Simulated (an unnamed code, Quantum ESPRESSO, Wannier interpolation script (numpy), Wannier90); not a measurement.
# free-standing triangular Fe monolayer, spacing 2.394 A: anomalous Hall and Nernst conductivities from Wannier functions, part 2 of 2

How large a transverse current does the Berry curvature of free-standing triangular Fe monolayer, spacing 2.394 A drive, and how does it follow the filling?

unnamed code; PBE, plane waves, spinors with spin–orbit coupling; Wannier interpolation.

So far. Step 2 (Self-consistent run): The run ends ferromagnetic, in the typed pattern. Step 3 (The Wannier set): The run wrote the overlaps, projections and energies for the next step.

**4. Berry-phase sums**

Level of this step: Wannier interpolation of PBE plane-wave DFT on spinors with spin-orbit coupling, norm-conserving fully relativistic potentials; rigid bands, intrinsic parts; majority spin along the axis (Wannier interpolation script (numpy)).

Now the model is summed over the zone. Several meshes show the convergence; the finer ones use the symmetry of the state to skip equivalent points.

A script picks the subspace from the projections, lowers the spread by a short descent, and takes spin and orbital operators from the orthonormalised projections. Pairs of states closer than 0.02 eV are damped in the spin and orbital sums (the key broadening serves the optics alone). Meshes are rounded to multiples of the Wannier mesh, and the results are averaged over the point group, which imposes its zeros and equalities. The tops of the windows are set anew from the energies on the Wannier mesh. The cell holds 14.0 Å along the normal, vacuum included. Logs give S/cm of that cell; tables and results give the sheet's conductance, and components with a current or field along the normal have no meaning. The axis is that of the majority spin, which the programs print as a positive magnetization.

The input, berry.in:

```
seed = w
model = projections
fermi_energy = -0.89454
temperature = 300
threads = 2
electrons = 8
moments = -0.000 0.000 2.530
meshes = 77 77 1  168 168 1  252 252 1
reduce_mesh = true
outer_window = -7.21 35.85
frozen_window = -7.21 2.11
subspace_iterations = 15
spread_steps = 150
start = atomic
broadening = 0.1
plane = -0.5 -0.5 -0.0  1 0 0  0 1 0
plane_points = 61
node_window = 0.2
node_mesh = 14
tight_binding_limit = true
bands_file = bands.tsv
path = 0 0 0  0.49999998 2.21e-08 0  0.33333332 0.33333337 0  0 0 0
check_window = 1.5
```

Command:

```console
python berry.py berry.in
```

The log of the run:

```text
Wannier interpolation of Berry-phase quantities

 bands 94, functions 18, k-points 49 (7 7 1), neighbours 8
 states in the outer window: 60 to 85; frozen: 10 to 14
 subspace: Omega_I = 13.0441 A^2 after 15 iterations; least singular value of the projections 1.29e-11; spread descent 150 steps; share on the trial orbitals 0.9508
 total spread 21.1695 A^2
   n      centre (A)                     spread (A^2)
   1    0.0000    0.0000    7.0000     1.6952
   2    0.4825   -0.5885    7.0000     1.9003
   3    0.0000    0.0000    7.0000     2.1340
   4    0.0000    0.0000    7.0000     2.2749
   5    0.0000    0.0000    7.0000     2.1164
   6   -0.8407    0.0027    7.0000     1.8585
[...]
sums are averaged over 24 operations of the point group (12 with time reversal)
 Fermi level of the model for 8 electrons at 300 K: -0.8649 eV (+30 meV from the typed one)

 bands on the path within 1.5 eV of the Fermi level: miss against the run's own, r.m.s. 43.8 meV, largest 217 meV (455 levels)
 model ready after 5 s

 anomalous Hall conductivity at the Fermi level (S/cm)
   mesh            T = 0: yz          zx          xy    |  T: yz          zx          xy       seconds   points summed
   77   77    1          0.0         0.0      -208.3  |         0.0         0.0      -222.3       2.0      5929
  168  168    1          0.0         0.0      -156.6  |         0.0         0.0      -205.8       1.0      2989
  252  252    1          0.0         0.0      -169.7  |         0.0         0.0      -204.0       1.9      6223
 mesh 77 77 1: spin Hall z:xy x:yz y:zx      -7.7      -4.4       0.9; orbital     331.0    -267.1      20.1; Nernst   0.000   0.000  -0.233
 mesh 168 168 1: spin Hall z:xy x:yz y:zx       1.1      -4.5       1.9; orbital     395.3    -269.8      17.5; Nernst   0.000   0.000  -0.422
 mesh 252 252 1: spin Hall z:xy x:yz y:zx       0.8      -4.5       1.8; orbital     395.6    -269.5      17.3; Nernst   0.000   0.000  -0.440
 without the off-diagonal position elements, mesh 168 168 1, at T:         0.0         0.0      -210.0
 largest part removed by the averaging on the shifted mesh 77 77 1 (noise of model and mesh): ahc 0, shc 1, ohc 46

 at the Fermi level, T = 300 K: states below 8.000, density of states 1.431 /eV a cell
 anomalous Nernst conductivity yz zx xy (A/(m K)):     0.000     0.000    -0.440
 plasma energies xx yy zz (eV):    4.496    4.496    0.000
 spin moment of the model (muB):    0.000    0.000    2.677
 orbital moment about the atoms (muB):   0.0000   0.0000   0.0653
 spin Hall conductivity ((hbar/e) S/cm); rows current, columns field
   x         0.0        0.0        0.0
             0.0        0.0       -4.5
             0.0       -1.8        0.0
   y         0.0        0.0        4.5
             0.0        0.0        0.0
             1.8        0.0        0.0
   z         0.0        0.8        0.0
            -0.8        0.0        0.0
             0.0        0.0        0.0
 orbital (atom-centred) Hall conductivity ((hbar/e) S/cm); rows current, columns field
   x         0.0        0.0        0.0
             0.0        0.0     -269.5
             0.0      -17.3        0.0
   y         0.0        0.0      269.5
             0.0        0.0        0.0
            17.3        0.0        0.0
   z         0.0      395.6        0.0
          -395.6        0.0        0.0
             0.0        0.0        0.0
[...]
curvature map on 61 x 61 points: largest |Omega| x y z (A^2)        0.0        0.0      150.3

 touching points of neighbouring bands within 0.2 eV: 5 found (0 s; the search isn't exhaustive)
    k (fractional)              lower band  E-EF (eV)  Chern number
  -0.1302   0.0953   0.0000        9       0.025 line or unresolved
   0.3582  -0.0633   0.0000        8       0.002 line or unresolved
   0.0335  -0.0714   0.0000       10       0.200 line or unresolved
   0.0550   0.1077   0.0000        9      -0.115 line or unresolved
   0.0111  -0.1422   0.0000        9      -0.085 line or unresolved

 done after 12 s
```

Run time: 13 s. Hardware: 2 threads of Arm Neoverse V1, shared host; peak memory 0.31 GiB; 18 s of CPU time.

Counting electrons on the dense mesh moves the Fermi energy by +30 meV from the typed one; the mesh and smearing of the self-consistent run and the miss of the model all enter. All sums of the script use the moved value.

The model follows the run's bands within 1.5 eV of the Fermi energy to 44 meV r.m.s. and 217 meV at worst, inside the 50 and 400 meV that were set as limits.

Wannier model against the run's bands. The electronic bands at the labelled points (eV, zero at the Fermi level of the self-consistent run; # counts the bands kept):

```csv
point,#5,#6,#7,#8,#9,#10,#11,#12
Γ,-2.09,-0.94,-0.86,-0.44,0.00,0.17,0.27,0.28
0.53 of the way,-1.95,-1.14,-0.90,-0.68,-0.60,0.67,1.63,1.82
M,-1.33,-1.25,0.31,1.60,1.61,2.74,2.82,3.03
0.47 of the way,-1.74,-1.01,-0.96,0.81,1.02,1.67,4.49,5.57
K,-1.81,-0.75,-0.54,-0.14,-0.09,1.74,8.28,8.35
0.47 of the way,-1.97,-1.38,-0.96,-0.68,0.18,0.88,1.51,2.54
Γ,-2.09,-0.94,-0.86,-0.44,0.00,0.17,0.27,0.28
```

The same for DFT:

| point | #5 | #6 | #7 | #8 | #9 | #10 | #11 | #12 |
| --- | --- | --- | --- | --- | --- | --- | --- | --- |
| Γ | -2.09 | -0.94 | -0.86 | -0.44 | 0.00 | 0.17 | 0.27 | 0.28 |
| M | -1.33 | -1.25 | 0.30 | 1.58 | 1.61 | 2.60 | 2.72 | 3.02 |
| K | -1.80 | -0.76 | -0.73 | -0.16 | -0.11 | 1.74 | 7.96 | 8.02 |
| Γ | -2.09 | -0.94 | -0.86 | -0.44 | 0.00 | 0.17 | 0.27 | 0.28 |

On the meshes from coarse to fine the Hall conductance at 300 K reads -0.803, -0.744 and -0.737 e²/h. The last step changes it by under 1 %, so at the Fermi energy the sum has settled for this model.

On the meshes from coarse to fine the spin Hall component z:xy at 300 K reads -0.028, 0.004 and 0.003 (hbar/e) e²/h. The value is small, and the last step changes it by about 0.001.

T = 300 K, mesh [252, 252, 1]. The anomalous Hall conductivity, xy by shift of the Fermi energy, zero at the neutral filling:

shift of the Fermi energy (eV), anomalous Hall conductivity, xy (e²/h) and a bar from the least value:
```
    -1.50      -0.33 ######################
    -1.35      -1.65 #
    -1.20      -1.34 ######
    -1.05      -0.75 ################
    -0.95      -0.99 ############
    -0.80       0.10 #############################
    -0.65       0.00 ############################
    -0.50      -0.39 ######################
    -0.35      -1.19 #########
    -0.20      -1.74 
    -0.05      -0.95 #############
     0.00      -0.74 ################
     0.05      -0.74 ################
     0.20      -0.03 ###########################
     0.35       0.13 ##############################
     0.50      -0.30 #######################
     0.65      -0.26 ########################
     0.80      -0.15 ##########################
     0.95      -0.11 ##########################
     1.05      -0.10 ##########################
     1.20      -0.30 #######################
     1.35      -0.68 #################
     1.50      -1.24 ########
```

T = 300 K, mesh [252, 252, 1]. The spin Hall conductivity, z:xy by shift of the Fermi energy, zero at the neutral filling:

```csv
shift of the Fermi energy (eV),"spin Hall conductivity, z:xy ((hbar/e) e²/h)"
-1.50,-0.063
-1.40,-0.344
-1.35,-0.663
-1.25,-0.68
-1.20,-0.404
-1.10,-0.04
-1.00,0.291
-0.95,0.348
-0.85,0.237
-0.75,0.481
-0.70,0.52
-0.60,0.476
-0.55,0.328
-0.45,0.193
-0.35,0.381
-0.30,0.489
-0.20,0.14
-0.10,-0.162
-0.05,-0.073
0.00,0.003
0.05,0.063
0.10,0.076
0.20,0.164
0.30,0.301
0.35,0.3
0.45,0.08
0.55,-0.044
0.60,-0.043
0.70,-0.011
0.75,0.001
0.85,0.012
0.95,0.014
1.00,0.013
1.10,0.006
1.20,-0.017
1.25,-0.044
1.35,-0.204
1.40,-0.417
1.50,-0.564
```

Sign(Ω) log10(1 + |Ω|/Å²), Ω along z of the filled states over k along [1.0, 0.0, 0.0] and k along [0.0, 1.0, 0.0].

Ten even steps from '0' (-0.77) to '9' (0.94), each cell a mean:
```
444455444444444444444444444444
444555544444454444444455444444
445875544444468754444556654444
445764444444444665444558675444
444444454444444455544456787544
444334555544433344554444555544
444445565555554333444444454444
444445666545677743334444454444
444445566523468985333444554444
445554556525334799643345554444
445864555623434447963334477444
444775455541244533795333458544
444555445553002455896433445554
544444444566410159986333444555
544444444456653246776433444445
445444444445565555555433444444
445555444444455555554443455444
445787544444444444555444455544
555676854444466444444444567544
444567654444457864444444578554
444455554444444454444444445444
444455444454444444444444444444
```
Columns: k along [1.0, 0.0, 0.0] from -0.5 to 0.5; rows upwards: k along [0.0, 1.0, 0.0] from -0.5 to 0.5.

**5. Another try**

One choice of the model is changed to see whether the results hang on it: a narrow outer window.

The input, berry.in:

```
seed = w
model = projections
fermi_energy = -0.89454
temperature = 300
threads = 2
electrons = 8
moments = -0.000 0.000 2.530
meshes = 77 77 1  168 168 1
reduce_mesh = true
frozen_window = -7.21 2.11
subspace_iterations = 15
spread_steps = 150
start = atomic
broadening = 0.1
outer_window = -7.21 11.21
bands_file = bands.tsv
path = 0 0 0  0.49999998 2.21e-08 0  0.33333332 0.33333337 0  0 0 0
check_window = 1.5
```

Command:

```console
python berry.py berry.in
```

The log of the run:

```text
Wannier interpolation of Berry-phase quantities

 bands 94, functions 18, k-points 49 (7 7 1), neighbours 8
 states in the outer window: 18 to 24; frozen: 10 to 14
 subspace: Omega_I = 26.0705 A^2 after 15 iterations; least singular value of the projections 6.62e-13; spread descent 150 steps; share on the trial orbitals 0.9423
 total spread 56.9759 A^2
   n      centre (A)                     spread (A^2)
   1    0.2559    0.1718    6.5258     5.3335
   2   -0.0996   -0.1616    7.7150     5.3560
   3   -0.0050   -0.0185    7.8219     3.2927
   4   -0.0157   -0.0125    5.8945     3.2402
   5   -0.1082   -0.3062    7.1234     8.1694
   6    0.0310    0.2000    7.0439     8.8654
[...]
sums are averaged over 24 operations of the point group (12 with time reversal)
 Fermi level of the model for 8 electrons at 300 K: -0.8124 eV (+82 meV from the typed one)

 bands on the path within 1.5 eV of the Fermi level: miss against the run's own, r.m.s. 82.2 meV, largest 583 meV (457 levels)
 model ready after 4 s

 anomalous Hall conductivity at the Fermi level (S/cm)
   mesh            T = 0: yz          zx          xy    |  T: yz          zx          xy       seconds   points summed
   77   77    1          0.0         0.0      -258.3  |         0.0         0.0      -298.7       1.9      5929
  168  168    1          0.0         0.0      -288.4  |         0.0         0.0      -371.7       1.0      2989
 mesh 77 77 1: spin Hall z:xy x:yz y:zx     -49.2       0.0       9.4; orbital     495.7     -46.0      65.3; Nernst   0.000   0.000   0.607
 mesh 168 168 1: spin Hall z:xy x:yz y:zx      30.4       1.0       1.1; orbital     409.1     -50.4      50.5; Nernst   0.000   0.000   0.153
 largest part removed by the averaging on the shifted mesh 77 77 1 (noise of model and mesh): ahc 2, shc 75, ohc 222

 at the Fermi level, T = 300 K: states below 7.998, density of states 1.344 /eV a cell
 anomalous Nernst conductivity yz zx xy (A/(m K)):     0.000     0.000     0.153
 plasma energies xx yy zz (eV):    5.407    5.407    0.000
 spin moment of the model (muB):    0.000    0.000    2.659
 orbital moment about the atoms (muB):   0.0000   0.0000   0.0769
 spin Hall conductivity ((hbar/e) S/cm); rows current, columns field
   x         0.0        0.0        0.0
             0.0        0.0        1.0
             0.0       -1.1        0.0
   y         0.0        0.0       -1.0
             0.0        0.0        0.0
             1.1        0.0        0.0
   z         0.0       30.4        0.0
           -30.4        0.0        0.0
             0.0        0.0        0.0
 orbital (atom-centred) Hall conductivity ((hbar/e) S/cm); rows current, columns field
   x         0.0        0.0        0.0
             0.0        0.0      -50.4
             0.0      -50.5        0.0
   y         0.0        0.0       50.4
             0.0        0.0        0.0
            50.5        0.0        0.0
   z         0.0      409.1        0.0
          -409.1        0.0        0.0
             0.0        0.0        0.0
[...]
done after 7 s
```

Elapsed: 7.9 s, on 2 threads; peak memory 0.31 GiB.

Numbers from this step:

* gauge-invariant spread: 26.07 Å²
* miss along the path near the Fermi energy, r.m.s.: 0.08218 eV
* miss along the path near the Fermi energy, largest: 0.5828 eV
* total spread: 56.98 Å²

The miss along the path goes from 44 to 82 meV r.m.s. That is beyond the limits, so its sums don't count.

**6. A variant**

One choice of the model is changed to see whether the results hang on it: a higher frozen window.

Edit berry.in of step 5 so:

```diff
@@ -9,3 +9,3 @@
 reduce_mesh = true
-frozen_window = -7.21 2.11
+outer_window = -7.21 35.85
 subspace_iterations = 15
@@ -14,3 +14,3 @@
 broadening = 0.1
-outer_window = -7.21 11.21
+frozen_window = -7.21 4.36
 bands_file = bands.tsv
```

Command:

```console
python berry.py berry.in
```

The log of the run:

```text
Wannier interpolation of Berry-phase quantities

 bands 94, functions 18, k-points 49 (7 7 1), neighbours 8
 states in the outer window: 60 to 85; frozen: 10 to 17
 subspace: Omega_I = 16.9602 A^2 after 15 iterations; least singular value of the projections 1.52e-12; spread descent 105 steps; share on the trial orbitals 0.9602
 total spread 30.1761 A^2
   n      centre (A)                     spread (A^2)
   1    0.0447    0.0572    7.0012     2.0697
   2    0.0023    0.0075    7.0727     2.1094
   3   -0.0002    0.0000    7.0049     2.6946
   4   -0.0004    0.0003    6.8822     3.0609
   5   -0.0195   -0.0029    7.0010     3.9086
   6    0.0200    0.0014    7.0032     4.2452
[...]
sums are averaged over 24 operations of the point group (12 with time reversal)
 Fermi level of the model for 8 electrons at 300 K: -0.9070 eV (-12 meV from the typed one)

 bands on the path within 1.5 eV of the Fermi level: miss against the run's own, r.m.s. 72.1 meV, largest 559 meV (453 levels)
 model ready after 5 s

 anomalous Hall conductivity at the Fermi level (S/cm)
   mesh            T = 0: yz          zx          xy    |  T: yz          zx          xy       seconds   points summed
   77   77    1          0.0         0.0       -51.7  |         0.0         0.0        75.8       1.8      5929
  168  168    1          0.0         0.0      -642.5  |         0.0         0.0      -336.5       1.0      2989
 mesh 77 77 1: spin Hall z:xy x:yz y:zx     -66.0      -1.4       3.2; orbital     479.9    -245.1     100.5; Nernst   0.000   0.000   0.060
 mesh 168 168 1: spin Hall z:xy x:yz y:zx    -175.4       0.9       4.9; orbital     377.8    -232.0      93.6; Nernst   0.000   0.000   0.472
 largest part removed by the averaging on the shifted mesh 77 77 1 (noise of model and mesh): ahc 3, shc 319, ohc 157

 at the Fermi level, T = 300 K: states below 7.999, density of states 1.409 /eV a cell
 anomalous Nernst conductivity yz zx xy (A/(m K)):     0.000     0.000     0.472
 plasma energies xx yy zz (eV):    3.880    3.880    0.000
 spin moment of the model (muB):    0.000    0.000    2.668
 orbital moment about the atoms (muB):   0.0000   0.0000   0.0698
 spin Hall conductivity ((hbar/e) S/cm); rows current, columns field
   x         0.0        0.0        0.0
             0.0        0.0        0.9
             0.0       -4.9        0.0
   y         0.0        0.0       -0.9
             0.0        0.0        0.0
             4.9        0.0        0.0
   z         0.0     -175.4        0.0
           175.4        0.0        0.0
             0.0        0.0        0.0
 orbital (atom-centred) Hall conductivity ((hbar/e) S/cm); rows current, columns field
   x         0.0        0.0        0.0
             0.0        0.0     -232.0
             0.0      -93.6        0.0
   y         0.0        0.0      232.0
             0.0        0.0        0.0
            93.6        0.0        0.0
   z         0.0      377.8        0.0
          -377.8        0.0        0.0
             0.0        0.0        0.0
[...]
done after 8 s
```

Elapsed: 8.1 s, on 2 threads; peak memory 0.31 GiB.

This step gave:

```
gauge-invariant spread                             : 16.96 Å²
miss along the path near the Fermi energy, r.m.s.  : 0.07210 eV
miss along the path near the Fermi energy, largest : 0.5594 eV
total spread                                       : 30.18 Å²
```

The miss along the path goes from 44 to 72 meV r.m.s. That is beyond the limits, so its sums don't count.

**7. Results**

```json
{
  "state": "ferromagnetic",
  "anomalous Hall conductivity at 300 K, σ_xy": "-0.737 e²/h",
  "anomalous Nernst conductivity at 300 K": "-0.62 nA/K, in doubt",
  "spin Hall conductivity z:xy (spin:current,field) at 300 K": "0.003 (hbar/e) e²/h",
  "Wannier functions": "18, miss along the path 44 meV r.m.s. near the Fermi energy"
}
```

**Reading.** At 300 K the intrinsic Hall conductivity of the sheet is -0.737 e²/h (in doubt, see below). The spin Hall conductivity z:xy is 0.003 (hbar/e) e²/h. Within ±1.0 eV this spin Hall component is largest in size, about 0.53, with the Fermi energy shifted by -0.65 eV, and it changes sign in that range; away from zero shift the mesh wasn't checked. In doubt: the Hall value (a trial orbital is missing at some k-point), the Nernst value (on a common mesh the model from a second program gives -0.0912 against -0.616 for one component; a trial orbital is missing at some k-point) and the spin Hall value (its sign changes between the meshes; on a common mesh the model from a second program gives -0.1 against 0.00289 for one component; a trial orbital is missing at some k-point). A shift of the Fermi energy by ±0.1 eV moves the largest component between -1.34 and -0.583 e²/h, so doping, disorder or another functional can change it much. The curvature on the map reaches about 150 Å². In the results only the spin Hall component with the spin along the moments is given; where spin–orbit splittings are small, it also hangs on the damping of close pairs (0.02 eV here). Only the intrinsic part is computed; wherever there are carriers, scattering adds side-jump and skew parts of either sign. The typed magnetic state was kept; it was not shown to be the lowest, and a real sample may order otherwise. The atoms were not relaxed.

[Logs and program files are shortened in this print: banners, set-up blocks, solver, clock and traceback lines can be left out without a mark of their own.]

[Logs are printed without paths, hosts, clocks, repeated set-up lines and the standing remarks that a program may print on its own settings, such as how far it seeks lower states.]

[Hosts, paths, dates, database ids (printed as entryN), source tags and the programs' standing remarks are cut or masked in the printed files.]

[Where a cell is said to come from a database of computed structures, the database is the Materials Project.]

[Lattice constants of own cells that a recipe calls measured were typed without a cited source.]

[This study's Quantum ESPRESSO runs used version 7.5.]
